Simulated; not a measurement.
## SnCl2 monolayer (1T): following an unstable mode

Wanted: the energy along a soft mode of SnCl2 monolayer (1T) and the structure at the end.

Program: an electronic-structure code. Level of theory: DFT PBE, scalar-relativistic, plane waves, PAW. Results are calculated unless marked as measured.

## 1. The structure

The cell holds 3 atoms: 1 Sn and 2 Cl. Its edges and angles: a = 4.297 Å, b = 4.297 Å, c = 29.200 Å, α = 90.0°, β = 90.0°, γ = 120.0°. Vacuum lies along c.

## 2. Response at finite wavevector

The cell comes from relaxations at this level that are not shown. Stability and thermal properties need the whole zone. Linear response on a 3×3×1 q mesh gives force constants as far as a supercell of that size would, and the tensors from the zone-centre run are typed in so that the long-range dipole term is interpolated apart.

Contents of input.yaml:

```yaml
crystal:
  lattice:
    - [4.2967131704, 0.0, 0.0]
    - [-2.1483565852, 3.7210627583, 0.0]
    - [0.0, 0.0, 29.2]
  atoms:
    - { symbol: Sn, position: [0.0, 0.0, 0.3424657534] }
    - { symbol: Cl, position: [0.3333333333, 0.6666666667, 0.3934003927] }
    - { symbol: Cl, position: [0.6666666667, 0.3333333333, 0.2915311141] }
  periodic: [true, true, false]
kpoints:
  mp_grid: { grid: [9, 9, 1] }
hamiltonian:
  xc: pbe
scf:
  occupations: { method: fixed }
output:
  eigenvalues: true
phonons:
  method: dfpt
  qmesh: [3, 3, 1]
  temperatures: { t_max: 1000, t_step: 50 }
  qpath:
    path:
      - [0.0, 0.0, 0.0]
      - [0.5, 0.0, 0.0]
      - [0.33333333, 0.33333333, 0.0]
      - [0.0, 0.0, 0.0]
    npoints: 10
  isolated: true
  non_analytic_term:
    high_frequency_dielectric_tensor: [[1.7348, 0.0, 0.0], [0.0, 1.7348, 0.0], [0.0, 0.0, 1.1387]]
    born_effective_charges:
      - { species: Sn, tensor: [[4.155, 0.0, 0.0], [0.0, 4.155, 0.0], [0.0, 0.0, 0.5232]] }
      - { species: Cl, tensor: [[-2.0775, 0.0, 0.0], [0.0, -2.0775, 0.0], [0.0, 0.0, -0.2616]] }
      - { species: Cl, tensor: [[-2.0775, 0.0, 0.0], [0.0, -2.0775, 0.0], [0.0, 0.0, -0.2616]] }
    source: "zone-centre run at this cell"
```

Run with:

```bash
dft run input.yaml --threads 8 --pin off --max-ram 14336MiB --backend cpu --events-out ev --progress --plain --runs-dir out
```

Numbers of over 12 decimals in the logs are rounded to 6 here.

Output:

```text
Warning: phonons: the dynamical matrix that this run interpolates holds no multipole term above the dipole-dipole one, and a site of this crystal is no centre of inversion, so its interpolated transverse optical and acoustic branches and sound speeds can stay off near Gamma, and the density of states and the thermodynamics with them. What a run solves at a wave vector of phonons.qpoints, Gamma apart, where the deck admits one, is free of this, and under fd what a larger phonons.supercell samples
Warning: crystal.symmetry: narrowed to the stabiliser of the run's FFT grids — unitary ops 12 → 6. A phonons.method: dfpt run fills in the rows of the dynamical matrix that it does not solve by its symmetry operations, which is exact only for operations that map its FFT grids onto themselves: filled in by any other, the frequencies could depend on the order in which like atoms are typed, or, by more than the grids' own error, on where the crystal sits among the grids' points. Excluded: 6 operations. The run can therefore solve more perturbations, solve them on more k-points, or both, and cost more. [rest of the remark cut]
Engine: dft, aarch64-unknown-linux-gnu
Pseudopotentials: kind: paw
Pseudopotential: Sn, paw, valence charge 14, recommended cutoff 420 eV (normal), Sn.paw
Pseudopotential: Cl, paw, valence charge 7, recommended cutoff 420 eV (normal), Cl.paw
Functional definition: PBE
  parameter kappa = 0.804
  parameter beta = 0.066725
  exchange = pbe_x(kappa = kappa, mu = beta*pi^2/3)
  correlation = pbe_c(beta = beta)
Crystal: 3 atoms, lattice volume = 466.860 Å³
Basis set: ecut = 420 eV, 9067 PW (Γ), exchange–correlation on 60×60×400 points (8 copies of the dense FFT grid, shifted against one another)
Bands: 18, of which v1, the nominal top of the filled ones, is band 14 counted from 1 (13 counted from 0)
Symmetry: 12 space group operations
k-points: 12 of 81 (irreducible under 6 space group operations, time reversal used)
Non-local potential: Sn, projectors of the file, l = 0: 2, l = 1: 2, l = 2: 2, l = 3: 2
Non-local potential: Cl, projectors of the file, l = 0: 2, l = 1: 2, l = 2: 2
PAW form: soft (Blöchl's): semilocal exchange-correlation on the pseudo side does not see the compensation charge
PAW one-centre angular grid: Sn, 590 points (default); XC on 64 Gauss nodes
PAW one-centre angular grid: Cl, 110 points (default); XC on 64 Gauss nodes
Initial density: superposition of atomic densities (neutral atoms: chi_scale 0, normalization atom), corrected by the library's trained network
Initial wavefunctions: pseudopotential atomic-orbital guess
Functional: x = pbe(κ = 0.804, μ = 0.219515), c = pbe(β = 0.066725)
SCF iter   1: F=—  HF=-8186.150261 eV  |F-HF|=—  |Δ(HF+E_count)|=         —  Δρ=3.57e-4  dr2=2.03e-3  ethr=1.77e-3  ⟨swp⟩=6.2  Hψ=1087  notcnv=0  defer=21
preconditioner: auto → Resta (q_TF=auto, 1.707 Å⁻¹)  ε∞=1.5  [insulator: Δε(μ)=2.379 eV  Ē_g=10.039 eV  n_scr=32 (ndim 8)  ℏωp=7.3 eV  f_vac=0.779  ε∞_Penn≈1.5  vacuum switching on, ρ_ref=7.3e-3 e/Å³]
SCF iter   2: F=—  HF=-8186.149593 eV  |F-HF|=—  |Δ(HF+E_count)|=   6.68e-4  Δρ=2.35e-4  dr2=3.09e-4  ethr=7.27e-6  ⟨swp⟩=3.7  Hψ=622  notcnv=0  defer=23
SCF iter   3: F=—  HF=-8186.149718 eV  |F-HF|=—  |Δ(HF+E_count)|=   1.25e-4  Δρ=6.92e-5  dr2=3.80e-5  ethr=1.10e-6  ⟨swp⟩=3.0  Hψ=432  notcnv=0  defer=23
SCF iter   4: F=—  HF=-8186.149750 eV  |F-HF|=—  |Δ(HF+E_count)|=   3.21e-5  Δρ=2.26e-5  dr2=3.71e-6  ethr=1.36e-7  ⟨swp⟩=3.2  Hψ=438  notcnv=0  defer=23
SCF iter   5: F=—  HF=-8186.149749 eV  |F-HF|=—  |Δ(HF+E_count)|=   1.25e-6  Δρ=9.64e-6  dr2=3.67e-7  ethr=1.33e-8  ⟨swp⟩=2.6  Hψ=350  notcnv=0  defer=23
SCF iter   6: F=—  HF=-8186.149573 eV  |F-HF|=—  |Δ(HF+E_count)|=   1.76e-4  Δρ=2.54e-6  dr2=2.74e-8  ethr=1.31e-9  ⟨swp⟩=2.9  Hψ=406  notcnv=0  defer=22
SCF iter   7: F=—  HF=-8186.149573 eV  |F-HF|=—  |Δ(HF+E_count)|=   1.47e-8  Δρ=5.69e-7  dr2=1.20e-9  ethr=9.79e-11  ⟨swp⟩=2.3  Hψ=339  notcnv=0  defer=22
SCF iter   8: F=—  HF=-8186.149573 eV  |F-HF|=—  |Δ(HF+E_count)|=   1.96e-9  Δρ=1.20e-7  dr2=5.41e-11  ethr=4.30e-12  ⟨swp⟩=2.6  Hψ=421  notcnv=0  defer=22
SCF iter   9: F=-8186.149573 eV  HF=-8186.149573 eV  |F-HF|=1.18e-11  |Δ(HF+E_count)|=  3.91e-11  Δρ=9.32e-9  dr2=5.11e-13  ethr=1.00e-12  ⟨swp⟩=23.0  Hψ=2041  notcnv=0
SCF 1 converged in 9 iterations: F = -8186.149573 eV  dr2 = 5.11e-13
  greatest PAW one-centre occupation: 0.993 electrons in one spin orbital (limit 2), on the Sn atom at site 0 (counted from 0), in its partial waves of l = 2
NSCF: frozen V_eff on 12 k-points
NSCF: frozen V_eff on 25 k-points
DFPT response loops at q = (0, 0, 0) (fractional): preconditioner auto → none (the input reference at scf.mixing.eps_inf says where Resta's filter doesn't serve); β = 0.50; Broyden in place of MSR1
NSCF: frozen V_eff on 90 k-points
DFPT response loops at q = (0, 0.333333, 0) (fractional): mixed as the last ones told, above
NSCF: frozen V_eff on 90 k-points
DFPT response loops at q = (0.333333, 0.333333, 0) (fractional): mixed as the last ones told, above
SCF converged after 9 iterations
Free energy (F): -8186.149573 eV
Harris-Foulkes:  -8186.149573 eV  (|F-HF|=1.18e-11)
Internal energy: -8186.149573 eV  (E = F + TS)
E sigma→0 (E₀):  -8186.149573 eV
Fermi energy:    -6.780967 eV
--- Per-component energies (eV) ---
  E_band       = -486.959209
  E_kinetic    = 504.383213
  E_local      = -28003.954182  (includes V_loc(G=0)·N_el)
  E_nonlocal   = 23.552651
  E_hartree    = 13833.705877
  E_xc         = -597.132562
  E_vxc        = -339.595107  (∫ρ·V_xc dr)
  E_paw        = -5448.549183  (= ΣΔE_a)
  E_vpaw       = -338.757736  (= ΣTr[D̂ρ^β])
  E_aug_tail   = 0.000182  (compensation charges beyond the density's cutoff)
  E_ewald      = 11501.844431
  E_smearing   = -0.000000  (= −TS)
  E_closure    = -0.000000  (closes the sum)
  Σ components = -8186.149573   (vs F -8186.149573, Δ=0.00e0)
--- Band table (eV; the first three rows and the last of 12) ---
  k-point 0: bands = [... 10 lower, -8.7161, -8.7161, -8.4429, -7.5672, -4.4053, -2.7212, -2.7212, -0.5108]
  k-point 1: bands = [... 10 lower, -8.7877, -8.6279, -8.4350, -7.3679, -4.1355, -2.8525, -2.6112, -0.3187]
  k-point 2: bands = [... 10 lower, -8.9765, -8.5848, -8.4376, -7.1192, -3.7019, -2.7835, -2.3562, 0.0205]
  k-point 11: bands = [... 10 lower, -9.5790, -8.5198, -8.5198, -6.7810, -2.3281, -2.3281, -2.1789, 1.2068]
--- Phonons (Γ-DFPT): 6 representative perturbations + reference (Σ response iterations 24) ---
  ASR residual: 4.461e-5 → 0.000e0 eV/Å²; symmetrization residual: 2.617e-5 eV/Å²
  The last average, over the group as it would stand without the narrowing to the FFT grids, took up to 6.064e-6 eV/Å² of the zone centre's force constants
  ASR residual per site (eV/Å²): 4.46e-5 2.01e-5 7.41e-6
  Γ frequencies (cm⁻¹): 0.00 0.00 0.00 35.22 35.22 137.49 137.49 164.67 194.90
--- Phonons (arbitrary-q DFPT): 3 irreducible q on the 3×3×1 mesh ---
  q = [0.0000, 0.0000, 0.0000] (star 1, of the zone-centre solve; hermiticity 8.44e-6, symmetrization 6.02e-12, taken by the last average 9.78e-7): -0.00 0.00 0.00 35.22 35.22 137.49 137.49 164.67 194.90
  q = [0.0000, 0.3333, 0.0000] (star 6, 9 solved perturbations on 45 of 81 k-point pairs; hermiticity 5.41e-6, symmetrization 4.83e-10, taken by the last average 8.69e-7): -38.64 -28.01 44.63 62.46 73.18 126.85 150.19 163.34 190.45
  q = [0.3333, 0.3333, 0.0000] (star 2, 6 solved perturbations in 192 linear systems a pass and spin channel, the states on 45 of 81 k-point pairs; hermiticity 1.18e-5, symmetrization 1.23e-6, taken by the last average 2.74e-6): -69.95 46.86 78.73 78.73 88.72 88.72 147.68 147.68 178.30
  sum rule: each row above includes the acoustic sum rule's correction from the zone centre's row sums; it moved no ω² by more than (0.39 cm⁻¹)²
  mesh force constants: q→R imaginary residual 0.00e0; ASR residual 4.461e-5 → 0.000e0 eV/Å²; symmetrization residual 1.332e-15 eV/Å²
  interpolated dispersion: 31 rows × 9 modes
  density of states and harmonic sums: on the 18×18×1 q-mesh, interpolated from the force constants of a 3×3×1 supercell (with the dipole–dipole term of supplied tensors)
  largest difference from the sums on the solved wave vectors: F 2.67e-1 eV, S 3.47e-4 and C_V 8.00e-5 eV/K
  zero-point energy: 0.052337 eV/cell   skipped modes (ω ≤ 0): 37, of them read as no rigid motion or as one in doubt: 34 (9.506e-1 modes/cell left out, lowest -75.10 cm⁻¹)   left out of the sums: 1.07e-1 of the cell's modes: C_V's classical limit lies that fraction below 3 k_B per atom; for a crystal, a wire or a layer, F and S can be off by more, and a phonons.interpolated_qmesh denser along its periods is the remedy for the sampling
```

Wall time 95 s (8 threads of Arm Neoverse V2, shared host); peak memory 1.9 GiB.

Numbers from this step:

```
gap on the k-mesh                                       : 2.376 eV
sum-rule residual before enforcement                    : 4.46e-5 eV/Å²
lowest frequency on the path                            : -75.10 cm⁻¹
point group                                             : -3m
highest frequency on the path or at a solved wavevector : 194.9 cm⁻¹
area per atom                                           : 5.329 Å²
highest optical mode at the zone centre (no LO-TO term) : 194.9 cm⁻¹
lowest optical zone-centre mode                         : 35.22 cm⁻¹
lowest mode on the q mesh (acoustic modes at Γ apart)   : -69.95 cm⁻¹
```

Frequencies (cm⁻¹) solved at each irreducible wavevector; negative means imaginary. Frequencies by wavevector, by row:

```csv
q in reciprocal lattice units,star,mode 1,mode 2,mode 3,mode 4,mode 5,mode 6,mode 7,mode 8,mode 9
0 0 0,1,0,0,0,35.2,35.2,137.5,137.5,164.7,194.9
0 0.3333 0,6,-38.6,-28,44.6,62.5,73.2,126.8,150.2,163.3,190.4
0.3333 0.3333 0,2,-70,46.9,78.7,78.7,88.7,88.7,147.7,147.7,178.3
```

Interpolated from a 3×3×1 q mesh, with the LO-TO term (at Γ the limit along the path; where Γ stands inside the path, tables give the limit on arrival). The phonon branches at the labelled points (cm⁻¹):

```csv
point,branch 1,branch 2,branch 3,branch 4,branch 5,branch 6,branch 7,branch 8,branch 9
Γ,0,0,0,35,35,138,138,165,195
halfway,18,25,36,51,94,129,160,165,191
M,-75,-66,45,54,90,126,137,173,193
halfway,-71,34,46,60,88,112,139,164,185
K,-70,47,79,79,89,89,148,148,178
halfway,21,35,53,61,87,113,160,161,186
Γ,0,0,0,35,35,138,138,165,195
```

The phonon branches as a text plot (rows in cm⁻¹):

```
    189 |***************************                *************
    178 |   ******          ***     ****************     ****
    167 |*******************   *****                *************
    156 | **      ****              *****  **************    ***
    144 |             ****         ***************
    133 |***********      *********                        ******
    122 |     **    ***************                   *****
    111 |       **                 **             ****
     99 |         **                 ***     *****    ***
     88 |               ***********************     **
     77 |           ****              **************
     66 |           **             ***       **     **
     54 |         **  ************* *          *******
     43 |       **  ****  **************************  *******
     32 |***********               *                *******  ****
     21 |   ********                                **   ****
      9 | ****      **                                       ***
     -2 |*                                                      *
    -13 |
    -24 |           **            *               **
    -36 |             **
    -47 |             **        **             ***
    -58 |               ****  **             **
    -69 |                 *******************
         Γ                   M           K                      Γ
```

Symmetry leaves 3 wavevectors to solve. The lowest mode among them, the acoustic zeros apart, lies at q = (0.333, 0.333, 0) and is imaginary, 70.0i cm⁻¹, so the energy falls along it. Between them the interpolated path dips to 75i cm⁻¹.

## 3. The mode frozen in, largest atomic shift 0 Å

The mode followed lies at q = (0, 0.333, 0) with frequency 38.6i cm⁻¹, one of the unstable modes though not the softest. At small amplitude the distorted cell has space group no. 5 by a symmetry search on the positions. The undistorted cell that holds it gives the zero of energy on the same k mesh.

System of this step: SnCl2 monolayer (1T). The cell holds 9 atoms: 3 Sn and 6 Cl. Cell: a = 4.297 Å, b = 11.368 Å, c = 29.200 Å, α = 90.0°, β = 90.0°, γ = 100.9°. It derives from SnCl2. Vacuum lies along c.

Contents of input.yaml:

```yaml
crystal:
  lattice:
    - [4.2967131704, 0.0, 0.0]
    - [-2.1483565853, 11.163188275, 0.0]
    - [0.0, 0.0, 29.2]
  atoms:
    - { symbol: Sn, position: [0.0, 0.0, 0.3424657534] }
    - { symbol: Sn, position: [0.6666666667, 0.3333333333, 0.3424657534] }
    - { symbol: Sn, position: [0.3333333333, 0.6666666667, 0.3424657534] }
    - { symbol: Cl, position: [0.1111111111, 0.2222222222, 0.3934003927] }
    - { symbol: Cl, position: [0.7777777778, 0.5555555556, 0.3934003927] }
    - { symbol: Cl, position: [0.4444444444, 0.8888888889, 0.3934003927] }
    - { symbol: Cl, position: [0.5555555556, 0.1111111111, 0.2915311141] }
    - { symbol: Cl, position: [0.2222222222, 0.4444444444, 0.2915311141] }
    - { symbol: Cl, position: [0.8888888889, 0.7777777778, 0.2915311141] }
  periodic: [true, true, false]
kpoints:
  mp_grid: { grid: [6, 6, 1] }
hamiltonian:
  xc: pbe
scf:
  occupations: { method: gaussian, width: 0.02 }
output:
  forces: true
  stress: true
  eigenvalues: true
```

Output:

```text
[...]
Crystal: 9 atoms, lattice volume = 1400.579 Å³
Basis set: ecut = 420 eV, 27283 PW (Γ), exchange–correlation on 60×160×400 points (8 copies of the dense FFT grid, shifted against one another)
Bands: 51, of which v1, the nominal top of the filled ones, is band 42 counted from 1 (41 counted from 0)
Symmetry: 12 space group operations
[...]
k-points: 13 of 36
[...]
k-point 0: bands = [... 38 lower, -8.4429, -7.5672, -7.0759, -7.0759, -4.4054, -3.5401, -3.5401, -2.7212, ... 5 higher]
  k-point 1: bands = [... 38 lower, -8.4393, -7.5067, -7.1040, -7.0731, -4.3315, -3.6007, -3.4954, -2.7643, ... 5 higher]
  k-point 2: bands = [... 38 lower, -8.4350, -7.3679, -7.1328, -7.1192, -4.1355, -3.7019, -3.4666, -2.8526, ... 5 higher]
  k-point 12: bands = [... 38 lower, -8.4271, -7.1109, -7.0273, -6.8747, -3.4030, -3.2520, -2.7784, -2.4884, ... 5 higher]
[key lines of the parts left out:]
SCF converged after 7 iterations
Free energy (F): -24558.448673 eV
Fermi energy:    -5.593129 eV
P = ½ c Tr σ = 0.0020 N/m
```

Wall time 5.8 s (8 threads); peak memory 3.6 GiB.

Numbers from this step:

* energy from the undistorted cell: 0 meV/atom

## 4. The mode frozen in, largest atomic shift 0.14 Å

The atoms are moved along the unstable eigenvector, the largest shift by 0.14 Å, with the cell fixed.

Contents of input.yaml:

```yaml
crystal:
  lattice:
    - [4.2967131704, 0.0, 0.0]
    - [-2.1483565853, 11.163188275, 0.0]
    - [0.0, 0.0, 29.2]
  atoms:
    - { symbol: Sn, position: [0.0205874847, 0.0, 0.3424657534] }
    - { symbol: Sn, position: [0.6563146779, 0.3333333333, 0.3424657534] }
    - { symbol: Sn, position: [0.3230974619, 0.6666666667, 0.3424657534] }
    - { symbol: Cl, position: [0.1290594572, 0.2222222222, 0.3934003927] }
    - { symbol: Cl, position: [0.7924012027, 0.5555555556, 0.3934003927] }
    - { symbol: Cl, position: [0.4118732038, 0.8888888889, 0.3934003927] }
    - { symbol: Cl, position: [0.5229725102, 0.1111111111, 0.2915311141] }
    - { symbol: Cl, position: [0.2370352939, 0.4444444444, 0.2915311141] }
    - { symbol: Cl, position: [0.9066593999, 0.7777777778, 0.2915311141] }
  periodic: [true, true, false]
kpoints:
  mp_grid: { grid: [6, 6, 1] }
hamiltonian:
  xc: pbe
scf:
  occupations: { method: gaussian, width: 0.02 }
output:
  forces: true
  stress: true
  eigenvalues: true
  write_density: true
  write_potential: true
  elf: true
  volumetric_format: npy
```

Output:

```text
[...]
Crystal: 9 atoms, lattice volume = 1400.579 Å³
Basis set: ecut = 420 eV, 27283 PW (Γ), exchange–correlation on 60×160×400 points (8 copies of the dense FFT grid, shifted against one another)
Bands: 51, of which v1, the nominal top of the filled ones, is band 42 counted from 1 (41 counted from 0)
Symmetry: 1 space group operations
[...]
k-point 0: bands = [... 38 lower, -8.4359, -7.5628, -7.0717, -7.0525, -4.3566, -3.5074, -3.4274, -2.6830, ... 5 higher]
  k-point 1: bands = [... 38 lower, -8.4305, -7.5021, -7.0914, -7.0589, -4.2815, -3.5376, -3.4124, -2.7275, ... 5 higher]
  k-point 2: bands = [... 38 lower, -8.4244, -7.3630, -7.1230, -7.1035, -4.0819, -3.6291, -3.3942, -2.8229, ... 5 higher]
  k-point 19: bands = [... 38 lower, -8.4312, -7.1303, -6.9690, -6.8497, -3.4432, -3.1156, -2.8918, -2.2808, ... 5 higher]
[key lines of the parts left out:]
SCF converged after 8 iterations
Free energy (F): -24558.452683 eV
Fermi energy:    -5.551620 eV
P = ½ c Tr σ = 0.1626 N/m
```

The job ended after 20 s (8 threads; peak memory 3.4 GiB; 2.6 min of CPU time).

Numbers from this step:

| Quantity | Value |
| --- | --- |
| gap on the k-mesh | 2.390 eV |
| energy from the undistorted cell | -0.446 meV/atom |

The energy, extrapolated to zero smearing, is -0.45 meV/atom against the undistorted cell.

## 5. Energy along the mode, all amplitudes (two of the runs are shown above)

An imaginary frequency means negative curvature, so the energy should fall and then rise again as anharmonic terms take over.

Numbers from this step:

| Item | Value |
| --- | --- |
| depth at the lowest point sampled | 0.446 meV/atom |
| largest atomic shift at that point | 0.14 Å |

Table of energy from the parent by largest atomic shift:

```csv
largest atomic shift (Å),energy from the parent (meV/atom)
0.000,0
0.040,-0.083
0.080,-0.281
0.140,-0.446
0.220,1.05
0.320,10.2
```

Displacement at unit largest shift by atom:

```csv
atom,x (Å),y (Å),z (Å),size
Sn1,0.63,0.00,0.00,0.63
Sn2,-0.32,0.00,0.00,0.32
Sn3,-0.31,0.00,0.00,0.31
Cl4,0.55,0.00,0.00,0.55
Cl5,0.45,0.00,0.00,0.45
Cl6,-1.00,0.00,0.00,1.00
Cl7,-1.00,0.00,0.00,1.00
Cl8,0.46,0.00,0.00,0.46
Cl9,0.55,0.00,0.00,0.55
```

The lowest of the steps tried is at 0.14 Å, 0.446 meV/atom below the parent; the bottom of the well need not coincide with a step.

[end of part 1 of 2]

[Logs are printed without paths, hosts, clocks, repeated set-up lines and the standing remarks that a program may print on its own settings, such as how far it seeks lower states.]

[Hosts, paths, dates, database ids (printed as entryN), source tags and the programs' standing remarks are cut or masked in the printed files.]
